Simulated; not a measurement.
## Random wurtzite alloy of AlN and GaN: relax, then compare functionals

Aim: a relaxed structure, and a measure of how much its gap and residual forces hang on the functional.

Main program and level: unnamed code; Kohn-Sham DFT, PBE, PAW set soft_1, plane waves; other functionals as single points.

**1. The structure**

The cell holds 72 atoms: 32 Al, 36 N and 4 Ga. Its edges and angles: a = 9.362 Å, b = 9.362 Å, c = 10.009 Å, α = 90.0°, β = 90.0°, γ = 120.0°. Wurtzite AlN, 3 x 3 x 2 conventional cells, 4 of 36 Al sites given to Ga at random (x = 0.111), lattice by Vegard's rule (a = 3.121 A, c = 5.005 A); not relaxed, displaced by a Gaussian of 0.02 A.

**2. The script**

ASE makes the structure inside the script; the seeds are typed, so the same atoms come back each time. The cell is 8.1 Å or more across in its periodic directions, and the Γ point alone is taken as a first sampling. That is coarse for a crystal this narrow. A smearing of 0.025 eV is typed, for levels that come near the Fermi level; it changes nothing where a wide gap is open. The PAW files are read from a folder beside the script (unnamed code's set soft_1), and the density starts from superposed atoms. These files were made with PBE and serve the other functionals as an approximation. No cutoff is typed, so the potentials' recommended one is used (420 eV, 500 eV under r2SCAN). Relaxations have a force tolerance of 0.05 eV/Å and at most 150 steps, with the cell free. Other functionals then run as single points, where residual forces and pressure hint at how far their own minimum lies, scaled by the stiffness.

workflow.py reads:

```python
import time
import numpy as np
from ase.build import bulk
from ase.neighborlist import neighbor_list
import dft as az

u = bulk('AlN', 'wurtzite', a=3.1206, c=5.0046, u=0.3814)
atoms = u.repeat([3, 3, 2])
rng = np.random.default_rng(40281)
sites = rng.permutation([a.index for a in atoms if a.symbol == 'Al'])
new = ['Ga'] * 4
for k, e in zip(sites, new): atoms[k].symbol = e
atoms.rattle(0.02, seed=40281)
atoms.wrap()
bond_cut = {('N', 'Al'): 2.33, ('N', 'Ga'): 2.33}  # longest bond (A)
print(f"{len(atoms)} atoms ({atoms.get_chemical_formula()}), volume {atoms.get_volume():.1f} A^3")

def setup(atoms):
    return (
        az.Crystal.from_ase(atoms)
        .calculation()
        .functional("pbe")
        .pseudopotentials("paw", paw={"folder": "./paw"}, xc_functional="pbe")
        .kpoints(1, 1, 1)
        .occupations("fermi_dirac", width=0.025)
    )

def relaxed(atoms):
    steps = []
    calc = setup(atoms).relax(force_tolerance=0.05, max_steps=150, cell=True).forces()
    keep = lambda event: steps.append(event["data"]) if event["event"] == "relax_step" and event["data"].get("accepted", True) else None
    try:
        az.Session.from_yaml(calc.to_yaml()).plan(threads=4).execute(on_event=keep)
    except az.NonConvergedError as error:
        print("relaxation stopped at the step limit:", str(error).split(". ")[0])
    final = atoms.copy()
    final.set_cell(steps[-1].get("cell_ang", atoms.cell))
    final.positions = steps[-1]["positions_ang"]
    print(f"{len(steps)} steps, energy change {steps[-1]['lagrangian_ev'] - steps[0]['lagrangian_ev']:+.3f} eV, largest force component {steps[-1]['allowed_force_max_ev_ang']:.3f} eV/A", flush=True)
    return final

def gap_of(report):
    e = np.concatenate(report["eigenvalues_ev"]); f = np.concatenate(report["occupations"])
    f = f / f.max()  # a half-filled level counts on both sides, so the gap is then zero
    return e[f > 0.3].max(), e[f < 0.7].min()

free = atoms.copy()
free.set_constraint()
before = setup(free).forces().band_table().stress().run(threads=4).report
start = time.time()
final = relaxed(atoms)
final.set_constraint()
print(f"relaxation took {time.time() - start:.0f} s; cell now", final.cell.cellpar().round(3))
after = setup(final).forces().band_table().stress().run(threads=4).report
print("              F (eV/atom)  largest force  gap (eV)  P (GPa)")
for name, r in (("as built", before), ("relaxed", after)):
    homo, lumo = gap_of(r)
    print(f"{name:12s} {r['free_energy_ev'] / len(atoms):12.5f} {np.linalg.norm(r['forces_ev_ang'], axis=1).max():14.3f} {max(lumo - homo, 0):9.3f} {np.trace(r['stress_gpa']) / 3:8.2f}")

def bonds(a):
    i, j, d = neighbor_list("ijd", a, bond_cut)
    pair = np.array(["-".join(sorted(p)) for p in zip(np.array(a.symbols)[i], np.array(a.symbols)[j])])
    return {str(p): (int((pair == p).sum() // 2), round(float(d[pair == p].mean()), 3), round(float(d[pair == p].std()), 3)) for p in sorted(set(pair))}

print("bonds as built (count, mean, spread):", bonds(atoms))
print("bonds relaxed:                       ", bonds(final))
print("other functionals on the relaxed geometry")
print("    functional  rms force (eV/A)  gap (eV)  P (GPa)  time (s)")
for xc, vdw in [("lda", None), ("r2scan", "d4"), ("pbesol", None), ("pbe0", None)]:
    start = time.time()
    try:
        r = setup(final).functional(xc, dispersion=vdw or 'none').forces().band_table().stress().run(threads=4).report
    except az.DftError as error:
        print(xc, 'failed:', str(error)[:110])
        continue
    homo, lumo = gap_of(r)
    print(f"{xc + ('+' + vdw if vdw else ''):>14s} {np.sqrt(np.mean(np.square(r['forces_ev_ang']))):17.3f} {max(lumo - homo, 0):9.3f} {np.trace(r['stress_gpa']) / 3:8.2f} {time.time() - start:9.1f}", flush=True)
```

Started as:

```console
$ python workflow.py
```

What it wrote:

```text
72 atoms (Al32Ga4N36), volume 759.7 A^3
DeckWarning: basis.ecutwfc = 420 eV, auto-derived from the records' recommended cutoffs: set by Al (normal level)
7 steps, energy change -1.514 eV, largest force component 0.001 eV/A
relaxation took 32 s; cell now [  9.443   9.444  10.031  90.005  90.    120.   ]
              F (eV/atom)  largest force  gap (eV)  P (GPa)
as built       -642.26137          2.055     3.838     4.52
relaxed        -642.28240          0.001     3.642     0.00
bonds as built (count, mean, spread): {'Al-N': (128, 1.901, 0.026), 'Ga-N': (16, 1.897, 0.024)}
bonds relaxed:                        {'Al-N': (128, 1.907, 0.008), 'Ga-N': (16, 1.962, 0.005)}
other functionals on the relaxed geometry
    functional  rms force (eV/A)  gap (eV)  P (GPa)  time (s)
           lda             0.045     3.652    -8.39       4.9
DeckWarning: basis.ecutwfc = 500 eV, auto-derived from the records' recommended cutoffs: set by Al (their level for a meta-GGA)
     r2scan+d4             0.025     4.223    -6.39      22.1
        pbesol             0.034     3.564    -3.63       5.5
DeckWarning: output.stress: scf.convergence.dr2_threshold = 1e-7 eV (the SCF's general default) is looser than the 1.6e-9 eV advised for a printed stress (1e-10 eV for each atom of the cell: 72, of which 16 are counted) [...]
DeckWarning: output.stress: scf.exx.energy_threshold = 1e-6 eV is looser than the 1.6e-7 eV advised for a stress under a hybrid functional (1e-8 eV for each atom of the cell: 72, of which 16 are counted) [...]
          pbe0             0.027     5.753    -5.40     100.0
```

It took 2.9 min on 4 threads of Arm Neoverse V2, shared host; peak memory 2.4 GiB.

**3. What the run shows**

```csv
cell as run,before,after,change
a (Å),9.362,9.443,+0.9 %
b (Å),9.362,9.444,+0.9 %
c (Å),10.009,10.031,+0.2 %
volume (Å³/atom),10.55,10.76,+2.0 %
```

The atoms that moved most (Å, as changes of fractional coordinates times the final cell):

```csv
atom,dx,dy,dz,length
N66,0.037,-0.081,-0.044,0.099
N46,0.023,0.007,-0.094,0.097
N4,0.079,0.019,0.033,0.088
N52,-0.061,0.046,-0.013,0.077
N12,0.019,-0.004,-0.075,0.077
N6,0.065,-0.032,0.020,0.075
Al55,-0.055,0.035,-0.033,0.073
N48,-0.019,-0.064,0.030,0.073
```

These labels count atoms from 1, where the script counts from 0.

**4. What came out**

| Property | Result |
| --- | --- |
| energy gained by relaxing | 21.0 meV/atom |
| largest force | 2.1 → 7.5e-4 eV/Å |
| gap on the mesh | 3.84 → 3.64 eV |
| pressure | 4.52 → 0.00 GPa |
| residual force on the relaxed geometry | 0.025 eV/Å (r2SCAN+D4) to 0.045 eV/Å (LDA) |
| gap under the other functionals | 3.56 eV (PBEsol) to 5.75 eV (PBE0) |
| pressure under the other functionals | -8.4 GPa (LDA) to -3.6 GPa (PBEsol), against 0.0 GPa for the relaxing one |

What this shows: Relaxing lowers the energy by 21.0 meV/atom over 7 accepted steps, the start counted, which includes undoing the random displacements of the start. The cell grew by 2.0 % in volume. Mean bond lengths within the typed cutoffs (spread in brackets): Al-N 1.901 (0.026) → 1.907 (0.008) Å; Ga-N 1.897 (0.024) → 1.962 (0.005) Å. Relaxing narrows the gap by 0.20 eV. On that geometry LDA leaves the largest residual forces, 0.045 eV/Å r.m.s. against 2.5e-4 for the functional that relaxed it. The other functionals move the gap by up to 2.1 eV, against 0.20 eV for the relaxation. Part of the relaxation's effect on the gap and on the spread of bonds only undoes the random displacements. Unless the band edges fold onto the sampled k-points, the gap at this level is narrower than the printed one, by up to an eV in wide bands, and a small gap may close. Local and semilocal functionals put gaps too low. The files' partial waves and projectors were made with PBE, which enters the differences between functionals, as does r2SCAN's higher cutoff. The hybrid runs on one k-point, and its convergence with cell size wasn't tested, so its results are rough. The k-sampling is coarse for a crystal this narrow and wasn't tested: pressures can be off by a GPa or more, gaps can be off by tenths of an eV or more and small forces by their own size; differences on the same mesh are the more reliable part, a hybrid's apart. The cell was relaxed on a coarse mesh, which biases the volume. Notices that the program raised in these runs, those on memory apart: stress exchange threshold loose and stress SCF threshold loose.

[Logs are printed without paths, hosts, clocks, repeated set-up lines and the standing remarks that a program may print on its own settings, such as how far it seeks lower states.]

[Hosts, paths, dates, database ids (printed as entryN), source tags and the programs' standing remarks are cut or masked in the printed files.]

[Scripts of this kind were picked in part by their result: those with far moves, changed bonds, near-zero gaps or large misses at database cells are mostly left out.]
